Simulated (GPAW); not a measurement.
# Work function of RhCl3 monolayer at several levels

Aim: the work function of both faces of RhCl3 monolayer, and its spread over functionals and bases. Where a layer proves gapped, the work function hangs on where the smearing puts the Fermi level, and the band edges take its place.

Calculated with GPAW 26.7.0; GPAW, PAW setups; layer in a repeated cell with vacuum, relaxation of atoms and in-plane cell, in the first sound run; inputs show where later runs differ.

This is a report of a sequence of runs, with most program output left out.

## Step 1: Starting point

The cell holds 8 atoms: 6 Cl and 2 Rh. Cell: a = 6.052 Å, b = 6.052 Å, c = 18.759 Å, α = 90.0°, β = 90.0°, γ = 120.0°. Vacuum lies along c.

## Step 2: Relaxation

Forces are removed first; all later runs use this geometry.

The input, run.py:

```python
import json
import numpy as np
from ase import Atoms
from ase.filters import FrechetCellFilter
from ase.optimize import BFGS
from gpaw import GPAW, PW

slab = Atoms(
    ['Cl', 'Cl', 'Cl', 'Rh', 'Rh', 'Cl', 'Cl', 'Cl'],
    positions=[
        [3.87296, 0.00000, 8.00000],
        [-1.93648, 3.35408, 8.00000],
        [1.08927, 1.88667, 8.00000],
        [-0.00000, 3.49384, 9.37974],
        [3.02575, 1.74692, 9.37974],
        [2.17854, 0.00000, 10.75948],
        [-1.08927, 1.88667, 10.75948],
        [1.93648, 3.35408, 10.75948]],
    cell=[[6.0515, 0.0, 0.0], [-3.02575, 5.24075, 0.0], [0.0, 0.0, 18.7595]],
    pbc=[True, True, True])

slab.calc = GPAW(mode=PW(600), xc='PBE', kpts={'size': (6, 6, 1), 'gamma': True},
                 occupations={'name': 'fermi-dirac', 'width': 0.05}, nbands='160%',
                 convergence={'density': 1e-05}, maxiter=200,
                 symmetry={'tolerance': 1e-3}, txt='slab.txt')
result = {}
# The in-plane cell is free; stress needs a cell that repeats along all three vectors
path = []
opt = BFGS(FrechetCellFilter(slab, mask=[1, 1, 0, 0, 0, 1]), maxstep=0.2)
opt.attach(lambda: path.append((slab.get_potential_energy(), slab.positions.tolist(), slab.get_forces().tolist())))
result['relaxed'] = bool(opt.run(fmax=0.02, steps=45))
result['path'] = path
result['cell'] = slab.cell.tolist()
print('in-plane lattice', slab.cell.cellpar().round(4)[[0, 1, 5]])
energy = slab.get_potential_energy()
fermi = slab.calc.get_fermi_level()
v = slab.calc.get_electrostatic_potential().mean((0, 1)) - fermi
n = slab.calc.get_pseudo_density().mean((0, 1))
L = slab.cell[2, 2]
z = np.arange(len(v)) * L / len(v)
low, high = slab.positions[:, 2].min(), slab.positions[:, 2].max()
below, above = np.interp([low - 5.8, high + 5.8], z, v)
slopes = [np.interp(x, z, np.gradient(v, z)) for x in (low - 5.8, high + 5.8)]
eps = np.array([[slab.calc.get_eigenvalues(k, s) for k in range(len(slab.calc.get_ibz_k_points()))]
                for s in range(slab.calc.get_number_of_spins())]) - fermi
top, bottom = eps[eps < 0].max(), eps[eps > 0].min()
dipole = slab.get_dipole_moment()[2]
print(f'energy {energy:.4f} eV, Fermi level {fermi:.4f} eV, dipole {dipole:.5f} e A')
print(f'potential 5.8 A off the faces, from the Fermi level: lower {below:.4f} eV, upper {above:.4f} eV')
print(f'slope of the potential there: lower {slopes[0]:.5f}, upper {slopes[1]:.5f} eV/A')
print(f'nearest levels on the mesh: {top:.4f} and {bottom:.4f} eV')
print('magnetic moment', round(slab.get_magnetic_moment(), 3))
result.update(energy=energy, fermi=fermi, dipole=dipole, below=below, above=above, slopes=slopes, edges=[top, bottom],
              z=z.tolist(), v=v.tolist(), n=n.tolist(), positions=slab.positions.tolist(),
              forces=slab.get_forces(apply_constraint=False).tolist(), moments=slab.get_magnetic_moments().tolist())
json.dump(result, open('result.json', 'w'))
```

Command:

```
> OMP_NUM_THREADS=1 OPENBLAS_NUM_THREADS=1 python run.py
```

Elapsed: 33 min, on 1 thread of Intel Xeon Platinum 8259CL at 2.50GHz (Skylake/Cascade Lake), shared host; peak memory 0.87 GiB.

This run has no spin polarisation, although Rh can carry a moment.

This step gave:

```
dipole along the normal                    : -4.85e-4 e·Å
levels nearest the Fermi level on the mesh : -0.7842, 0.8374 eV from the Fermi level
```

Table of electrostatic potential energy of an electron (without an applied field's), less the Fermi level, planar mean by z:

```csv
z (Å),"electrostatic potential energy of an electron (without an applied field's), less the Fermi level, planar mean (eV)"
0.0,5.80
0.5,5.80
1.0,5.80
1.5,5.80
2.0,5.80
2.5,5.80
3.0,5.80
3.5,5.80
4.0,5.80
4.5,5.80
5.0,5.79
5.5,5.79
6.0,5.75
6.5,5.58
7.0,4.62
7.5,-0.440
8.0,-13.8
8.5,-5.70
9.0,-4.89
9.5,-7.34
10.0,-3.38
10.5,-11.6
11.0,-7.38
11.5,2.97
12.0,5.28
12.5,5.70
13.0,5.78
13.5,5.79
14.0,5.80
14.5,5.80
15.0,5.80
15.5,5.80
16.0,5.80
16.5,5.80
17.0,5.80
17.5,5.80
18.0,5.80
18.5,5.80
```

The pseudo valence density, planar mean by z:

z (Å), pseudo valence density, planar mean (e/Å³) and a bar:
```
        5       0.00 
        6       0.00 
        7       0.08 ####
        8       0.42 #####################
        9       0.62 ##############################
       10       0.46 ######################
       11       0.42 #####################
       12       0.03 ##
       13       0.00 
       14       0.00
```

The relaxation lowered the energy of the cell by 0.0670 eV (energies extrapolated to zero smearing; the optimiser's log prints free energies). The largest force left on a free atom is 0.0086 eV/Å.

## Step 3: The slab's potential

With the geometry fixed, the planar mean of the potential gives the vacuum level on each side.

This step: GPAW, PAW setups; slab in vacuum (GPAW 26.7.0).

The cell differs from the one that the last finished run ended in (c 18.759 → 18.634 Å).

The input, run.py:

```python
import json
import numpy as np
from ase import Atoms
from gpaw import GPAW, PW

slab = Atoms(
    ['Cl', 'Cl', 'Cl', 'Rh', 'Rh', 'Cl', 'Cl', 'Cl'],
    positions=[
        [3.93010, 0.00000, 8.00000],
        [-1.96505, 3.40356, 8.00000],
        [1.07619, 1.86401, 8.00000],
        [0.00000, 3.51172, 9.31714],
        [3.04124, 1.75586, 9.31714],
        [2.15238, 0.00000, 10.63428],
        [-1.07619, 1.86401, 10.63428],
        [1.96505, 3.40356, 10.63428]],
    cell=[[6.08247, 0.0, 0.0], [-3.04124, 5.26757, 0.0], [0.0, 0.0, 18.6343]],
    pbc=[True, True, False])

slab.calc = GPAW(mode=PW(400), xc='PBE', kpts={'size': (6, 6, 1), 'gamma': True},
                 occupations={'name': 'fermi-dirac', 'width': 0.05}, nbands='160%',
                 convergence={'density': 1e-05}, maxiter=200,
                 poissonsolver={'dipolelayer': 'xy'},
                 symmetry={'tolerance': 1e-3}, txt='slab.txt')
result = {}
energy = slab.get_potential_energy()
fermi = slab.calc.get_fermi_level()
v = slab.calc.get_electrostatic_potential().mean((0, 1)) - fermi
n = slab.calc.get_pseudo_density().mean((0, 1))
L = slab.cell[2, 2]
z = np.arange(len(v)) * L / len(v)
low, high = slab.positions[:, 2].min(), slab.positions[:, 2].max()
below, above = np.interp([low - 5.8, high + 5.8], z, v)
slopes = [np.interp(x, z, np.gradient(v, z)) for x in (low - 5.8, high + 5.8)]
eps = np.array([[slab.calc.get_eigenvalues(k, s) for k in range(len(slab.calc.get_ibz_k_points()))]
                for s in range(slab.calc.get_number_of_spins())]) - fermi
top, bottom = eps[eps < 0].max(), eps[eps > 0].min()
dipole = slab.get_dipole_moment()[2]
print(f'energy {energy:.4f} eV, Fermi level {fermi:.4f} eV, dipole {dipole:.5f} e A')
print(f'potential 5.8 A off the faces, from the Fermi level: lower {below:.4f} eV, upper {above:.4f} eV')
print(f'slope of the potential there: lower {slopes[0]:.5f}, upper {slopes[1]:.5f} eV/A')
print(f'nearest levels on the mesh: {top:.4f} and {bottom:.4f} eV')
print('magnetic moment', round(slab.get_magnetic_moment(), 3))
result.update(energy=energy, fermi=fermi, dipole=dipole, below=below, above=above, slopes=slopes, edges=[top, bottom],
              z=z.tolist(), v=v.tolist(), n=n.tolist(), positions=slab.positions.tolist(),
              forces=slab.get_forces(apply_constraint=False).tolist(), moments=slab.get_magnetic_moments().tolist())
json.dump(result, open('result.json', 'w'))
```

Elapsed: 2.4 min, on 1 thread; peak memory 0.37 GiB.

Numbers from this step:

```
dipole along the normal                    : -5.19e-4 e·Å
levels nearest the Fermi level on the mesh : -0.7847, 0.8377 eV from the Fermi level
upper work function                        : 5.799 eV
lower work function                        : 5.795 eV
upper ionisation energy                    : 6.583 eV
```

Electrostatic potential energy of an electron (without an applied field's), less the Fermi level, planar mean against z:

```csv
z (Å),"electrostatic potential energy of an electron (without an applied field's), less the Fermi level, planar mean (eV)"
0.0,5.80
0.5,5.80
1.0,5.80
1.5,5.80
2.0,5.80
2.5,5.80
3.0,5.80
3.5,5.80
4.0,5.80
4.5,5.79
5.0,5.79
5.5,5.79
6.0,5.74
6.5,5.53
7.0,4.34
7.5,-1.82
8.0,-14.2
8.5,-4.68
9.0,-5.55
9.5,-6.88
10.0,-3.54
10.5,-12.9
11.0,-5.43
11.5,3.52
12.0,5.38
12.5,5.72
13.0,5.78
13.5,5.80
14.0,5.80
14.5,5.80
15.0,5.80
15.5,5.80
16.0,5.80
16.5,5.80
17.0,5.80
17.5,5.80
18.0,5.80
18.5,5.80
```

The pseudo valence density, planar mean by z:

z (Å), pseudo valence density, planar mean (e/Å³) and a bar:
```
        4       0.00 
        5       0.00 
        6       0.00 
        7       0.09 ####
        8       0.43 ##################
        9       0.71 ##############################
       10       0.46 ###################
       11       0.41 #################
       12       0.03 #
       13       0.00 
       14       0.00
```

The layer is gapped, so the Fermi level lies somewhere inside the gap, set by smearing and numerics, and these work functions are no property of the material; the band edges below the vacuum level are. The potential is flat to 1.4e-5 eV/Å where it is read, so the vacuum is wide enough.

## Step 4: Self-consistent run: xc = "LDA"

The same geometry under LDA, to see how far the functional moves the levels against the vacuum.

Changes to run.py since step 3:

```diff
@@ -19,3 +19,3 @@
 
-slab.calc = GPAW(mode=PW(400), xc='PBE', kpts={'size': (6, 6, 1), 'gamma': True},
+slab.calc = GPAW(mode=PW(400), xc='LDA', kpts={'size': (6, 6, 1), 'gamma': True},
                  occupations={'name': 'fermi-dirac', 'width': 0.05}, nbands='160%',
```

Run time: 2.7 min. Hardware: 1 thread; peak memory 0.36 GiB.

This step gave:

| Item | Value |
| --- | --- |
| dipole along the normal | -5.17e-4 e·Å |
| levels nearest the Fermi level on the mesh | -0.7339, 0.7831 eV from the Fermi level |
| upper work function | 6.011 eV |
| lower work function | 6.007 eV |
| upper ionisation energy | 6.745 eV |

The electrostatic potential energy of an electron (without an applied field's), less the Fermi level, planar mean by z:

```csv
z (Å),"electrostatic potential energy of an electron (without an applied field's), less the Fermi level, planar mean (eV)"
0,6.01
1,6.01
2,6.01
3,6.01
4,6.01
5,6.01
6,5.96
7,4.53
8,-14.0
9,-5.27
10,-3.28
11,-5.24
12,5.59
13,6.00
14,6.01
15,6.01
16,6.01
17,6.01
18,6.01
```

Table of pseudo valence density, planar mean by z:

z (Å), pseudo valence density, planar mean (e/Å³) and a bar:
```
        4       0.00 
        5       0.00 
        6       0.00 
        7       0.09 ####
        8       0.44 ##################
        9       0.71 ##############################
       10       0.46 ###################
       11       0.41 #################
       12       0.03 #
       13       0.00 
       14       0.00
```

Force by atom:

```csv
atom,x (eV/Å),y (eV/Å),z (eV/Å),size
Cl1,-0.330,0.000,0.659,0.737
Cl2,0.165,-0.286,0.659,0.737
Cl3,0.165,0.286,0.659,0.737
Rh4,0.000,0.000,0.000,0.000
Rh5,0.000,0.000,0.000,0.000
Cl6,0.330,0.000,-0.659,0.737
Cl7,-0.165,0.286,-0.659,0.737
Cl8,-0.165,-0.286,-0.659,0.737
```

The highest filled level lies 0.734 eV under the Fermi level, so the ionisation energy from the upper face is 6.011 + 0.734 = 6.745 eV, against 6.583 eV in the base run.

## Step 5: Self-consistent run: xc = "revPBE"

The same geometry under revPBE, to see how far the functional moves the levels against the vacuum.

Changes to run.py since step 4:

```diff
@@ -19,3 +19,3 @@
 
-slab.calc = GPAW(mode=PW(400), xc='LDA', kpts={'size': (6, 6, 1), 'gamma': True},
+slab.calc = GPAW(mode=PW(400), xc='revPBE', kpts={'size': (6, 6, 1), 'gamma': True},
                  occupations={'name': 'fermi-dirac', 'width': 0.05}, nbands='160%',
```

Elapsed: 2.8 min, on 1 thread; peak memory 0.37 GiB.

Numbers from this step:

```
dipole along the normal                    : -5.19e-4 e·Å
levels nearest the Fermi level on the mesh : -0.7960, 0.8508 eV from the Fermi level
upper work function                        : 5.708 eV
lower work function                        : 5.705 eV
upper ionisation energy                    : 6.504 eV
```

Electrostatic potential energy of an electron (without an applied field's), less the Fermi level, planar mean against z:

```csv
z (Å),"electrostatic potential energy of an electron (without an applied field's), less the Fermi level, planar mean (eV)"
0,5.71
1,5.70
2,5.70
3,5.70
4,5.70
5,5.70
6,5.65
7,4.26
8,-14.3
9,-5.62
10,-3.61
11,-5.50
12,5.29
13,5.69
14,5.71
15,5.71
16,5.71
17,5.71
18,5.71
```

The highest filled level lies 0.796 eV under the Fermi level, so the ionisation energy from the upper face is 5.708 + 0.796 = 6.504 eV, against 6.583 eV in the base run.

## Step 6: OptPBE vdW: xc = "optPBE-vdW"

The same geometry under optPBE-vdW, to see how far the functional moves the levels against the vacuum (the van der Waals functionals take revPBE setups).

Changes to run.py since step 5:

```diff
@@ -19,3 +19,3 @@
 
-slab.calc = GPAW(mode=PW(400), xc='revPBE', kpts={'size': (6, 6, 1), 'gamma': True},
+slab.calc = GPAW(mode=PW(400), xc='optPBE-vdW', kpts={'size': (6, 6, 1), 'gamma': True},
                  occupations={'name': 'fermi-dirac', 'width': 0.05}, nbands='160%',
```

The job ended after 3.7 min (1 thread; peak memory 0.76 GiB).

Numbers from this step:

* levels nearest the Fermi level on the mesh: -0.7968, 0.8500 eV from the Fermi level
* upper work function: 6.052 eV
* lower work function: 6.048 eV
* upper ionisation energy: 6.848 eV

The highest filled level lies 0.797 eV under the Fermi level, so the ionisation energy from the upper face is 6.052 + 0.797 = 6.848 eV, against 6.583 eV in the base run.

## Step 7: Self-consistent run: xc = "vdW-DF2"

The same geometry under vdW-DF2, to see how far the functional moves the levels against the vacuum (the van der Waals functionals take revPBE setups).

Changes to run.py since step 6:

```diff
@@ -19,3 +19,3 @@
 
-slab.calc = GPAW(mode=PW(400), xc='optPBE-vdW', kpts={'size': (6, 6, 1), 'gamma': True},
+slab.calc = GPAW(mode=PW(400), xc='vdW-DF2', kpts={'size': (6, 6, 1), 'gamma': True},
                  occupations={'name': 'fermi-dirac', 'width': 0.05}, nbands='160%',
```

Wall time 3.1 min (1 thread); peak memory 0.77 GiB.

Numbers from this step:

- levels nearest the Fermi level on the mesh: -0.8282, 0.8764 eV from the Fermi level
- upper work function: 6.253 eV
- lower work function: 6.250 eV
- upper ionisation energy: 7.081 eV

The highest filled level lies 0.828 eV under the Fermi level, so the ionisation energy from the upper face is 6.253 + 0.828 = 7.081 eV, against 6.583 eV in the base run.

## Step 8: Self-consistent run: xc = "RPBE"

The same geometry under RPBE, to see how far the functional moves the levels against the vacuum.

Changes to run.py since step 7:

```diff
@@ -19,3 +19,3 @@
 
-slab.calc = GPAW(mode=PW(400), xc='vdW-DF2', kpts={'size': (6, 6, 1), 'gamma': True},
+slab.calc = GPAW(mode=PW(400), xc='RPBE', kpts={'size': (6, 6, 1), 'gamma': True},
                  occupations={'name': 'fermi-dirac', 'width': 0.05}, nbands='160%',
```

The job ended after 2.4 min (1 thread; peak memory 0.37 GiB).

This step gave:

| Item | Value |
| --- | --- |
| levels nearest the Fermi level on the mesh | -0.7988, 0.8529 eV from the Fermi level |
| upper work function | 5.719 eV |
| lower work function | 5.716 eV |
| upper ionisation energy | 6.518 eV |

Electrostatic potential energy of an electron (without an applied field's), less the Fermi level, planar mean against z:

```csv
z (Å),"electrostatic potential energy of an electron (without an applied field's), less the Fermi level, planar mean (eV)"
0.0,5.72
0.5,5.72
1.0,5.72
1.5,5.72
2.0,5.72
2.5,5.72
3.0,5.72
3.5,5.72
4.0,5.72
4.5,5.72
5.0,5.71
5.5,5.70
6.0,5.66
6.5,5.44
7.0,4.26
7.5,-1.90
8.0,-14.3
8.5,-4.77
9.0,-5.65
9.5,-6.98
10.0,-3.64
10.5,-13.0
11.0,-5.51
11.5,3.44
12.0,5.30
12.5,5.64
13.0,5.70
13.5,5.72
14.0,5.72
14.5,5.72
15.0,5.72
15.5,5.72
16.0,5.72
16.5,5.72
17.0,5.72
17.5,5.72
18.0,5.72
18.5,5.72
```

The highest filled level lies 0.799 eV under the Fermi level, so the ionisation energy from the upper face is 5.719 + 0.799 = 6.518 eV, against 6.583 eV in the base run.

(Continued in part 2 of 2.)

[Logs are printed without paths, hosts, clocks, repeated set-up lines and the standing remarks that a program may print on its own settings, such as how far it seeks lower states.]

[Hosts, paths, dates, database ids (printed as entryN), source tags and the programs' standing remarks are cut or masked in the printed files.]
